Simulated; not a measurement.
Entries from a set of simulations; values are calculated unless marked as measured.

```cif
data_ca2scp2
_symmetry_space_group_name_H-M 'P-3m1'
_symmetry_Int_Tables_number 164
_cell_length_a 4.0014
_cell_length_b 4.0014
_cell_length_c 9.8028
_cell_angle_alpha 90.000
_cell_angle_beta 90.000
_cell_angle_gamma 120.000
_cell_volume 135.93
loop_
_atom_site_label
_atom_site_type_symbol
_atom_site_symmetry_multiplicity
_atom_site_Wyckoff_symbol
_atom_site_fract_x
_atom_site_fract_y
_atom_site_fract_z
_atom_site_occupancy
Sc1 Sc 1 a 0.00000 0.00000 0.00000 1
Ca1 Ca 2 d 0.33333 0.66667 0.30439 1
P1 P 2 d 0.33333 0.66667 0.85121 1
_calc_subject 'Ca2ScP2: relaxing a made-up structure'
_calc_method 'DFT, PBE, plane-wave PAW, files of the set soft_1, scalar-relativistic, no spin, cell and ions relaxed at zero pressure; PAW set soft_1'
_calc_program 'unnamed code'
_calc_settings 'cutoff 420 eV, 7×7×4 k-mesh, Fermi-Dirac occupations, smearing width 0.05 eV, PAW set soft 1'
_calc_cost '1 run, 23 s in all on 4 threads of Intel Xeon Platinum 8375C at 2.90GHz (Ice Lake), shared host (the runs of this entry)'
_calc_space_group_relaxed 'P-3m1'
_calc_conventional_cell 'a = 4.001, b = 4.001, c = 9.803 Å; α = 90.0°, β = 90.0°, γ = 120.0°'
_calc_volume_per_atom '27.19 Å³ (guess 26.37)'
```

[Logs are printed without paths, hosts, clocks, repeated set-up lines and the standing remarks that a program may print on its own settings, such as how far it seeks lower states.]

[Hosts, paths, dates, database ids (printed as entryN), source tags and the programs' standing remarks are cut or masked in the printed files.]
